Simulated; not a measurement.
# Random alloy of the zinc-blende GaP-InP line, x = 0.625 (64 atoms): from LDA to hybrid functionals, part 3 of 3

Wanted: a ladder of functionals for random alloy of the zinc-blende GaP-InP line, x = 0.625 (64 atoms) at one geometry.

Kohn-Sham DFT, PBE, PAW (set soft_2), plane waves.

The cell: 12 Ga, 32 P and 20 In. The host structure and its lattice constant were typed by rule, without a check against the phase diagram. Sampling is at Γ alone, for a cell whose shortest periodic width is 12 Å.

So far. Step 7 (Functional PBE0): Forces differ from the reference by 20 meV/Å r.m.s., 3.9 % of their size; the pressure by -2.1 GPa and the gap by +1.5 eV. It took 3.8 min and 24 cycles; the reference's time can't be set against it, since the two runs asked for unlike analyses. Step 8 (Functional PBEsol): Forces differ from the reference by 21 meV/Å r.m.s., 4.0 % of their size; the pressure by -2.7 GPa and the gap by -0.087 eV.

### Step 9. Functional B3LYP

B3LYP mixes in a fifth of exact exchange at all ranges, with LYP correlation.

This step: Kohn-Sham DFT, B3LYP, PAW (set soft_2), plane waves.

The input, input.yaml:

```yaml
crystal:
  lattice:
    - [11.5825, 0.0, 0.0]
    - [0.0, 11.5825, 0.0]
    - [0.0, 0.0, 11.5825]
  atoms:
    [... the 64 atom lines of step 2 ...]
kpoints:
  mp_grid: { grid: [1, 1, 1] }
hamiltonian:
  xc: b3lyp
scf:
  occupations: { method: fermi_dirac, width: 0.025 }
output:
  forces: true
  stress: true
  populations: true
  dos:
    method: { smearing: { sigma: 0.08 } }
    de: 0.1
    projected: { site_lists: { Ga: [Ga], In: [In], P: [P] } }
  eigenvalues: true
```

Started as:

```
$ dft run input.yaml --threads 8 --pin off --max-ram 15872MiB --backend cpu --events-out ev --progress --plain --runs-dir out
```

Numbers of over 12 decimals in the logs are rounded to 6 here.

Log:

```text
[...]
Crystal: 64 atoms, lattice volume = 1553.842 Å³
Basis set: ecut = 420 eV, 30551 PW (Γ), exchange–correlation on 160×160×160 points (8 copies of the dense FFT grid, shifted against one another)
Bands: 352, of which v1, the nominal top of the filled ones, is band 288 counted from 1 (287 counted from 0)
Symmetry: 1 space group operations
[...]
k-points: 1
[...]
SCF iter   1: F=—  HF=-181978.142729 eV  |F-HF|=—  |Δ(HF+E_count)|=         —  Δρ=5.04e-3  dr2=5.55e-1  ethr=1.77e-3  ⟨swp⟩=20.0  Hψ=1880  notcnv=6
[...]
SCF iter   5: F=—  HF=-181977.960904 eV  |F-HF|=—  |Δ(HF+E_count)|=   3.52e-3  Δρ=1.45e-4  dr2=1.57e-3  ethr=2.23e-7  ⟨swp⟩=5.0  Hψ=1735  notcnv=0  defer=8
eigensolver tolerance schedule calibrated: the retry pair's looser diagonalisation under-reported the residual by θ = 0.18 (0.17/decade); ethr = c·dr2/N_el runs at the constant in force after the calibration composes with the one it found (an armed cap, an earlier calibration), c = 3.3e-2
SCF iter   6: F=—  HF=-181977.960676 eV  |F-HF|=—  |Δ(HF+E_count)|=   2.28e-4  Δρ=6.97e-5  dr2=7.96e-5  ethr=9.03e-8  ⟨swp⟩=6.0  Hψ=799  notcnv=0  defer=6
SCF iter   7: F=-181977.960691 eV  HF=-181977.960688 eV  |F-HF|=3.04e-6  |Δ(HF+E_count)|=   1.23e-5  Δρ=3.36e-5  dr2=1.30e-5  ethr=4.57e-9  ⟨swp⟩=6.0  Hψ=1066  notcnv=0  defer=6
SCF 1 stopped early in 7 iterations: F = -181977.960691 eV  dr2 = 1.30e-5
[...]
Frozen-core exchange: fock
SCF iter   1: F=—  HF=-182078.428518 eV  |F-HF|=—  |Δ(HF+E_count)|=         —  Δρ=6.63e-3  dr2=2.98e-1  ethr=2.26e-8  ⟨swp⟩=20.0  Hψ=2778  notcnv=6
[...]
SCF iter   7: F=—  HF=-182078.488031 eV  |F-HF|=—  |Δ(HF+E_count)|=   3.82e-3  Δρ=1.25e-4  dr2=1.51e-4  ethr=2.65e-9  ⟨swp⟩=8.0  Hψ=1539  notcnv=0
SCF iter   8: F=-182078.487972 eV  HF=-182078.487974 eV  |F-HF|=1.69e-6  |Δ(HF+E_count)|=   5.78e-5  Δρ=1.42e-5  dr2=9.46e-6  ethr=2.65e-9  ⟨swp⟩=4.0  Hψ=1034  notcnv=0
SCF 2 stopped early in 8 iterations: F = -182078.487972 eV  dr2 = 9.46e-6
[...]
hybrid outer 1: dexx = +1.883e-1 eV, tail = 2.06e-4 eV
Frozen-core exchange: fock
SCF iter   1: F=—  HF=-182078.485173 eV  |F-HF|=—  |Δ(HF+E_count)|=         —  Δρ=2.87e-5  dr2=1.72e-5  ethr=1.78e-7  ⟨swp⟩=20.0  Hψ=977  notcnv=1
[...]
SCF iter   6: F=—  HF=-182078.485181 eV  |F-HF|=—  |Δ(HF+E_count)|=   2.82e-8  Δρ=7.28e-7  dr2=6.94e-8  ethr=5.71e-12  ⟨swp⟩=6.0  Hψ=978  notcnv=0  defer=6
SCF iter   7: F=-182078.485181 eV  HF=-182078.485181 eV  |F-HF|=1.16e-9  |Δ(HF+E_count)|=   1.39e-8  Δρ=3.02e-7  dr2=3.49e-9  ethr=3.66e-12  ⟨swp⟩=6.0  Hψ=761  notcnv=0  defer=6
SCF 3 converged in 7 iterations: F = -182078.485181 eV  dr2 = 3.49e-9
[...]
Free energy (F): -182078.485180 eV
Frozen-core exchange: fock
[...]
Internal energy: -182078.485180 eV  (E = F + TS)
E sigma→0 (E₀):  -182078.485180 eV
Fermi energy:    7.051253 eV
[...]
Σ components = -182078.485180   (vs F -182078.485180, Δ=-2.91e-11)
--- Forces (eV/Å), atoms counted from 1 ---
  atom   1  Ga    -0.31355589     0.08750083    -0.08646587
  atom   2  P     -0.30259169    -1.05149003    -0.36703687
  atom   3  In    -0.46180861     0.29340472    -0.33019717
  atom   4  P      0.02924363    -0.14514608     0.54338097
[...]
atom  64  P     -0.73912234     0.61326632     0.71479845
  max |Σ_I F_I| component: 2.17e-4 eV/Å
--- Stress (GPa, compression-positive) ---
        1.868055       0.086459      -0.064305
        0.086459       1.894915       0.137788
       -0.064305       0.137788       1.899383
  P = ⅓ Tr σ = 1.8875 GPa (18.875 kbar)
--- Band table (eV) ---
[...]
--- Löwdin populations: 64 sites ---
  site symbol       q [e]
     0     Ga     12.8530
     1      P      5.2602
     2     In     12.6401
[...]
63      P      5.2654
  spilling = 0.002566 (of n_electrons = 576.000000)
```

Elapsed: 3.4 min, on 8 threads of Arm Neoverse V2, shared host; peak memory 4.6 GiB.

Forces differ from the reference by 26 meV/Å r.m.s., 5.1 % of their size; the pressure by +0.92 GPa and the gap by +1.1 eV. It took 3.4 min and 22 cycles; the reference's time can't be set against it, since the two runs asked for unlike analyses.

### Step 10. Another try, on a changed input

A doubtful change is made on purpose, to see how the program answers.

This step: Kohn-Sham DFT, PBE, PAW (set soft_2), plane waves.

input.yaml, the sections that differ from step 9:

```yaml
hamiltonian:
  xc: pbe
scf:
  occupations: { method: fermi_dirac, width: 0.025 }
  max_iter: 100
output:
  forces: true
total_charge: -6
# crystal, kpoints: as in step 9
```

Log:

```text
[...]
Crystal: 64 atoms, lattice volume = 1553.842 Å³
Basis set: ecut = 420 eV, 30551 PW (Γ), exchange–correlation on 160×160×160 points (8 copies of the dense FFT grid, shifted against one another)
Bands: 355, of which v1, the nominal top of the filled ones, is band 291 counted from 1 (290 counted from 0)
Symmetry: 1 space group operations
[...]
k-points: 1
[...]
SCF iter   1: F=—  HF=-181504.946711 eV  |F-HF|=—  |Δ(HF+E_count)|=         —  Δρ=2.81e-2  dr2=9.64e0  ethr=1.77e-3  ⟨swp⟩=8.0  Hψ=1514  notcnv=0  defer=18
[...]
SCF iter  13: F=-181500.715996 eV  HF=-181500.715997 eV  |F-HF|=1.86e-7  |Δ(HF+E_count)|=   3.69e-7  Δρ=1.92e-6  dr2=2.44e-7  ethr=1.72e-10  ⟨swp⟩=4.0  Hψ=1044  notcnv=0
SCF 1 converged in 13 iterations: F = -181500.715996 eV  dr2 = 2.44e-7
[...]
SCF converged after 13 iterations
Free energy (F): -181500.715996 eV
[...]
Internal energy: -181500.629168 eV  (E = F + TS)
E sigma→0 (E₀):  -181500.672582 eV
Entropy (-TS):   -0.086828 eV (-1.357 meV/atom)
Fermi energy:    7.878475 eV
[...]
--- Forces (eV/Å), atoms counted from 1 ---
  atom   1  Ga    -0.44509827     0.12983803    -0.00526471
  atom   2  P     -0.19966973    -0.91094719    -0.32711548
  atom   3  In    -0.43684348     0.22817693    -0.37418966
  atom   4  P      0.03877458    -0.13256596     0.50280734
  atom   5  In    -0.16740996    -0.01222956    -0.52305779
  atom   6  P      0.28551594     0.23576734     0.35952466
  atom   7  In     0.17021671     0.03678466     0.03482195
  atom   8  P     -0.41334370     0.00132948    -0.15779079
  atom   9  In    -0.19602000     0.16065538    -0.03164407
  atom  10  P     -0.33667693     0.75771199     0.43888009
  atom  11  Ga    -0.02787777     0.09831673     0.11830556
  atom  12  P     -1.09895463     0.28265033    -0.11288388
  atom  13  In     0.15936078     0.03255745    -0.28259662
  atom  14  P      0.61897689    -0.34544971     0.68508572
[...]
atom  63  In     0.22936127     0.01497066    -0.10907721
  atom  64  P     -0.69897284     0.55594316     0.61521756
  max |Σ_I F_I| component: 6.29e-6 eV/Å
```

Elapsed: 10 s, on 8 threads; peak memory 1.9 GiB.

The SCF closed, but on a changed input, so its numbers are not taken as the system's.

The change made on purpose: total_charge = -6.

Against the plane-wave single point:

- r.m.s. difference of force components: 86.88 meV/Å
- longest difference of force vectors: 249.1 meV/Å
- force difference over r.m.s. force: 16.85 %

### Step 11. With hamiltonian.xc = "pbesol"

PBEsol restores the gradient expansion of exchange for slowly varying densities and usually gives shorter bonds in solids than PBE. Changed here: hamiltonian.xc = "pbesol".

This step: Kohn-Sham DFT, PBEsol, PAW (set soft_2), plane waves.

input.yaml, the sections that differ from step 10:

```yaml
hamiltonian:
  xc: pbesol
scf:
  occupations: { method: fermi_dirac, width: 0.025 }
output:
  forces: true
  stress: true
  populations: true
  dos:
    method: { smearing: { sigma: 0.1 } }
    de: 0.1
    projected: { site_lists: { Ga: [Ga], In: [In], P: [P] } }
  eigenvalues: true
# crystal, kpoints: as in step 10
# total_charge: removed
```

Log:

```text
[...]
Crystal: 64 atoms, lattice volume = 1553.842 Å³
Basis set: ecut = 420 eV, 30551 PW (Γ), exchange–correlation on 160×160×160 points (8 copies of the dense FFT grid, shifted against one another)
Bands: 352, of which v1, the nominal top of the filled ones, is band 288 counted from 1 (287 counted from 0)
Symmetry: 1 space group operations
[...]
k-points: 1
[...]
SCF iter   1: F=—  HF=-179117.195682 eV  |F-HF|=—  |Δ(HF+E_count)|=         —  Δρ=3.31e-3  dr2=2.37e-1  ethr=1.77e-3  ⟨swp⟩=8.0  Hψ=1568  notcnv=0  defer=25
[...]
SCF iter   7: F=—  HF=-179117.074499 eV  |F-HF|=—  |Δ(HF+E_count)|=   4.80e-6  Δρ=4.65e-6  dr2=4.65e-7  ethr=8.68e-10  ⟨swp⟩=3.0  Hψ=583  notcnv=0  defer=59
SCF iter   8: F=-179117.074500 eV  HF=-179117.074500 eV  |F-HF|=5.06e-9  |Δ(HF+E_count)|=   6.15e-7  Δρ=1.49e-6  dr2=7.74e-8  ethr=1.74e-11  ⟨swp⟩=20.0  Hψ=2301  notcnv=0
SCF 1 converged in 8 iterations: F = -179117.074500 eV  dr2 = 7.74e-8
[...]
SCF converged after 8 iterations
Free energy (F): -179117.074500 eV
[...]
Internal energy: -179117.074472 eV  (E = F + TS)
E sigma→0 (E₀):  -179117.074486 eV
Entropy (-TS):   -0.000028 eV (-0.000 meV/atom)
Fermi energy:    6.797468 eV
[...]
Σ components = -179117.074500   (vs F -179117.074500, Δ=0.00e0)
--- Forces (eV/Å), atoms counted from 1 ---
  atom   1  Ga    -0.28359047     0.08156571    -0.07692719
  atom   2  P     -0.27588836    -0.96418488    -0.33940788
  atom   3  In    -0.42402230     0.26913763    -0.30199379
  atom   4  P      0.02874136    -0.13253221     0.49476324
[...]
atom  64  P     -0.68281551     0.56833497     0.65448866
  max |Σ_I F_I| component: 1.04e-5 eV/Å
--- Stress (GPa, compression-positive) ---
       -1.708717       0.082408      -0.060777
        0.082408      -1.684074       0.126809
       -0.060777       0.126809      -1.680801
  P = ⅓ Tr σ = -1.6912 GPa (-16.912 kbar)
--- Band table (eV) ---
[...]
--- Löwdin populations: 64 sites ---
  site symbol       q [e]
     0     Ga     12.9180
     1      P      5.1930
     2     In     12.7123
[...]
63      P      5.1981
  spilling = 0.002370 (of n_electrons = 576.000000)
```

Elapsed: 12 s, on 8 threads; peak memory 1.9 GiB.

Forces differ from the reference by 21 meV/Å r.m.s., 4.0 % of their size; the pressure by -2.7 GPa and the gap by -0.087 eV.

### Step 12. Cost against change

Each row is set against the plane-wave reference (Kohn-Sham DFT, PBE, PAW (set soft_2), plane waves; r.m.s. force component 0.516 eV/Å). Times are for 8 threads of Arm Neoverse V2, shared host. The reference's time includes grids, which some other runs skip.

```tsv
run	Δ force, r.m.s. (meV/Å)	share of r.m.s. force (%)	Δ pressure (GPa)	Δ gap (eV)	cycles	time	host memory (GiB)
reference	-	-	-	-	8	14 s	1.9
functional HSE06	17.5	3.40	-1.88	0.847	24	3.6 min	4.6
functional r2SCAN (500 eV)	25.3	4.90	-1.86	0.429	9	35 s	4.3
functional LDA	38.7	7.51	-4.45	-0.222	9	13 s	1.7
functional HSE06, support functions	17.3	3.36	-1.88	0.848	16	11 min	11
functional PBE0	20.2	3.92	-2.11	1.52	24	3.8 min	4.6
functional PBEsol	20.6	4.00	-2.66	-0.0871	8	13 s	1.9
functional B3LYP	26.2	5.08	0.923	1.08	22	3.4 min	4.6
hamiltonian.xc = "pbesol"	20.6	4.00	-2.66	-0.0871	8	12 s	1.9
```

### Step 13. What the reference run shows

With the settings judged, the reference run is read for its physics.

Length of the force by element:

```tsv
element	coordination	atoms	mean length of the force (eV/Å)	spread	least	most
Ga	all	12	0.230	0.0988	0.104	0.462
In	all	20	0.375	0.196	0.113	0.897
P	all	32	1.13	0.422	0.193	2.08
```

Löwdin charges by element (they lack the spilled electrons, 0.022 e an atom on average):

```tsv
element	coordination	atoms	mean charge (e)	spread	least	most
Ga	all	12	0.108	0.0022	0.105	0.112
In	all	20	0.322	0.0023	0.315	0.326
P	all	32	-0.198	0.0549	-0.283	-0.0585
```

Charge against the make-up of the first shell:

```tsv
In neighbours of P	atoms	mean charge (e)
0	1	-0.059
1	4	-0.116
2	10	-0.171
3	12	-0.224
4	5	-0.28
```

States in the cell by windows of 1 eV, zero at the Fermi level; the larger projections on atomic orbitals stand beside the total:

```tsv
from (eV)	to (eV)	total	P p	In p	Ga p	In s	P s	Ga s
-10	-9	18.0	0.0	3.4	1.8	0.0	11.9	0.0
-9	-7	0.0	0.0	0.0	0.0	0.0	0.0	0.0
-7	-6	25.5	11.5	1.1	0.6	6.0	0.2	5.9
-6	-5	24.5	10.8	1.4	0.9	5.4	2.7	2.9
-5	-4	0.1	0.0	0.0	0.0	0.0	0.0	0.0
-4	-3	59.9	34.6	10.5	6.6	3.1	2.6	1.6
-3	-2	12.0	8.3	2.1	1.6	0.0	0.0	0.0
-2	-1	64.0	48.5	8.6	6.0	0.0	0.0	0.0
-1	0	6.0	5.4	0.3	0.2	0.0	0.0	0.0
0	1	6.6	0.7	0.6	0.4	1.2	1.9	1.5
1	2	21.8	4.5	4.2	2.8	2.3	2.8	2.9
2	3	40.5	9.3	7.6	5.5	6.6	5.3	2.4
3	4	16.9	5.2	4.0	3.1	1.7	0.3	0.9
```

The curve was stored every 0.100 eV, coarse against its broadening of 0.08 eV, so these counts are rough.

Between -15 and -10 eV lie 366 more states.

The levels nearest the highest filled one (over half full), pooled over k-points and spins:

```tsv
level less the highest filled one (eV)	occupation
-0.959	2
-0.943	2
-0.935	2
-0.0312	2
-0.0283	2
0	2
0.633	0
1.20	0
1.29	0
1.33	0
1.40	0
1.71	0
```

Electrostatic potential energy in the ac plane at fractional y = 0.000, with atoms of Ga and In within 0.2 Å of it. With pseudopotentials it is smooth inside the atoms' cores, unlike the true potential.

Ten even steps from '0' (-35 eV) to '9' (11 eV), each cell a mean:
```
445899999999986444479999999999754
568999999999998655789999999999976
999999999999999999999999999999999
999999876789999999999998888999999
999998521258999999999975445799999
999996200027999999999864444689999
999997300037999999999864444699999
999998754578999999999987667899999
999999988899999999999999999999999
778999999999998777899999999999987
125899999999986211479999999999742
003799999999973000158999999998610
003799999999984100268999999999620
357899999999997544689999999999864
889999999999999988999999999999998
999999876789999999999998778999999
999998521258999999999974113789999
999996200026999999999840000489999
999997300037999999999851001589999
999998754578999999999985335799999
999999988899999999999998888999999
889999999999999888899999999999998
457899999999997544689999999999864
445899999999985444479999999999744
```
Columns run along a (11.6 Å; values clipped at the 3rd and 97th percentile), rows up along c (11.6 Å). Atoms in or near the plane, at fractional coordinates: Ga at (0.00, 0.00), In at (0.25, 0.25), In at (0.00, 0.50), In at (0.25, 0.75), Ga at (0.50, 0.00), In at (0.75, 0.25), In at (0.50, 0.50), Ga at (0.75, 0.75).

Valence density in the ac plane at fractional y = 0.000, with atoms of Ga and In within 0.2 Å of it. It is the smooth field of the valence electrons, not physical close to the nuclei.

Ten steps, logarithmic in the rise over the least value, from '0' (0 e/Å³) to '9' (32 e/Å³), each cell a mean:
```
862100000000002587310000000000136
221000000000001122110000000000012
000000000000000000000000000000000
000000111110000000000001111000000
000001245421000000000012442100000
000001467641000000000025995100000
000001356531000000000014874100000
000001123211000000000011221100000
000000000000000000000000000000000
111000000000001111100000000000011
542100000000012454310000000000124
763100000000013677520000000000246
653100000000012566420000000000146
321100000000001233210000000000123
000000000000000000000000000000000
000000111110000000000001111000000
000001245421000000000013443100000
000001467641000000000125775210000
000001356631000000000125665210000
000001123211000000000012332100000
000000000000000000000000110000000
110000000000000011000000000000001
431000000000001344210000000000123
972100000000012698410000000000138
```
Columns run along a (11.6 Å), rows up along c (11.6 Å). Atoms in or near the plane, at fractional coordinates: Ga at (0.00, 0.00), In at (0.25, 0.25), In at (0.00, 0.50), In at (0.25, 0.75), Ga at (0.50, 0.00), In at (0.75, 0.25), In at (0.50, 0.50), Ga at (0.75, 0.75).

Mean Löwdin charges: Ga +0.11, In +0.32, P -0.20 e. Charges this small depend on the projection, at times even in sign. The charge on P changes by -0.055 e for each In neighbour that takes the place of another kind, on average. The largest share in the top eV of filled states is P p (83 % of the projected weight), and in the lowest eV of empty states P s (29 % of the projected weight).

### Step 14. Distances and neighbours

These statistics describe the geometry on which the runs were made.

Density 4.41 g/cm³, 24.28 Å³ an atom.

g(r), total and by pair (bins of 0.2 Å):

```tsv
r (Å)	total	P-P	P-In	P-Ga	In-In	In-Ga	Ga-Ga
2.40	2.77	0.00	4.89	6.60	0.00	0.00	0.00
2.60	3.40	0.00	7.40	5.80	0.00	0.00	0.00
2.80	0.00	0.00	0.00	0.00	0.00	0.00	0.00
3.00	0.00	0.00	0.00	0.00	0.00	0.00	0.00
3.20	0.00	0.00	0.00	0.00	0.00	0.00	0.00
3.40	0.00	0.00	0.00	0.00	0.00	0.00	0.00
3.60	0.00	0.00	0.00	0.00	0.00	0.00	0.00
3.80	0.00	0.00	0.00	0.00	0.00	0.00	0.00
4.00	3.92	7.95	0.00	0.00	6.90	8.40	7.75
4.20	3.00	5.90	0.00	0.00	7.10	5.15	6.55
4.40	0.00	0.00	0.00	0.00	0.00	0.00	0.00
4.60	0.00	0.00	0.00	0.00	0.00	0.00	0.00
4.80	5.03	0.00	10.07	10.06	0.00	0.00	0.00
5.00	0.00	0.00	0.00	0.00	0.00	0.00	0.00
5.20	0.00	0.00	0.00	0.00	0.00	0.00	0.00
5.40	0.00	0.00	0.00	0.00	0.00	0.00	0.00
5.60	0.00	0.00	0.00	0.00	0.00	0.00	0.00
5.80	1.73	3.46	0.00	0.00	3.32	3.69	3.08
6.00	0.00	0.00	0.00	0.00	0.00	0.00	0.00
6.20	1.00	0.00	2.02	2.00	0.00	0.00	0.00
6.40	1.91	0.00	3.81	3.82	0.00	0.00	0.00
6.60	0.00	0.00	0.00	0.00	0.00	0.00	0.00
6.80	0.00	0.00	0.00	0.00	0.00	0.00	0.00
7.00	2.88	5.65	0.00	0.00	5.65	6.30	5.15
7.20	1.74	3.59	0.00	0.00	3.35	3.35	3.38
7.40	0.49	0.00	1.03	0.90	0.00	0.00	0.00
7.60	2.24	0.00	4.43	4.57	0.00	0.00	0.00
7.80	0.00	0.00	0.00	0.00	0.00	0.00	0.00
```

Bonds by pair of elements; cutoffs follow the first minimum of g(r), held within bounds set by covalent radii, and pairs that aren't listed don't count as bonded:

```tsv
pair A-B	cutoff (Å)	bonds	mean length (Å)	spread (Å)	shortest (Å)	B about A	A about B
P-In	2.93	80	2.51	0.027	2.41	2.5	4
P-Ga	2.98	48	2.51	0.026	2.44	1.5	4
```

How many atoms have how many bonded neighbours:

```tsv
element	mean	4
Ga	4	12
In	4	20
P	4	32
```

Rings of the network by King's shortest-path rule, up to 12 atoms, one path for each pair of neighbours; H, halogens, alkali and alkaline-earth atoms are left out, and the last column divides by all other atoms, bonded or not:

```tsv
ring size (atoms)	rings	per network atom
6	126	1.97
```

By these cutoffs all Ga atoms have 4, all In atoms have 4 and all P atoms have 4 bonded neighbours. All rings counted have 6 atoms.

A closer look about P24, which bears the longest force: 10 atoms, nearest first, numbered in the order of the input, with positions taken from that point.

```tsv
atom	x	y	z	distance (Å)	bonds	Löwdin charge (e)	Fx	Fy	Fz (eV/Å)
P24	0.00	0.00	0.00	0.00	4	-0.18	1.91	0.57	0.59
In23	-1.40	-1.39	-1.39	2.41	4	0.32	-0.52	-0.49	-0.54
In5	-1.43	1.47	1.48	2.53	4	0.32	-0.09	0.11	-0.57
Ga33	1.47	1.48	-1.45	2.54	4	0.11	0.00	-0.03	0.13
Ga51	1.47	-1.47	1.48	2.55	4	0.11	0.18	0.41	-0.09
P30	0.04	-2.86	-2.86	4.05	4	-0.22	0.47	0.71	-0.81
P28	-2.87	0.03	-2.88	4.07	4	-0.22	-0.58	0.47	0.81
P22	0.02	-2.86	2.90	4.07	4	-0.16	0.19	1.09	0.28
P18	-2.87	-2.89	0.00	4.08	4	-0.17	-1.34	0.35	-0.05
P20	-2.85	0.03	2.92	4.08	4	-0.17	-0.10	-1.60	-0.06
```

The column of bonds counts only the pairs P-In within 2.93 Å, P-Ga within 2.98 Å; other neighbours, such as metal atoms beside each other in a compound, aren't counted, and periodic images can show an atom twice.

### Step 15. Results

| Property | Result |
| --- | --- |
| free energy per atom | -2836.6648 eV/atom |
| density | 4.407 g/cm³ |
| pressure | 0.964 GPa |
| r.m.s. force component | 0.5157 eV/Å |
| gap (highest filled to lowest empty level) | 0.6331 eV |
| wall time of the 10 DFT runs | 23 min |

**Reading.** In order of size, the gap is 0.411 eV (LDA), 0.546 eV (PBEsol), 0.633 eV (PBE), 1.06 eV (r2SCAN), 1.48 eV (HSE06), 1.72 eV (B3LYP) and 2.15 eV (PBE0). Among the changes of functional, dispersion, potentials or spin set against this reference that can be judged, functional LDA moves the forces most, by 39 meV/Å r.m.s. (7.5 %). Left aside here: functional HSE06, support functions (17 meV/Å) and hamiltonian.xc = "pbesol" (21 meV/Å). The gap changes by +0.85 eV with HSE06.

Between filled and empty levels lie 0.633 eV at Γ alone; the mesh holds the band edges only if they fold onto it, so the gap at this level can be narrower or closed, while semilocal functionals tend to narrow gaps against experiment. With the cutoffs above, all Ga atoms have 4, all In atoms have 4 and all P atoms have 4 bonded neighbours.

Caveats: The geometry was built by rule, was displaced at random and isn't relaxed at this level: its force components are 0.52 eV/Å r.m.s.

[Logs are printed without paths, hosts, clocks, repeated set-up lines and the standing remarks that a program may print on its own settings, such as how far it seeks lower states.]

[Hosts, paths, dates, database ids (printed as entryN), source tags and the programs' standing remarks are cut or masked in the printed files.]
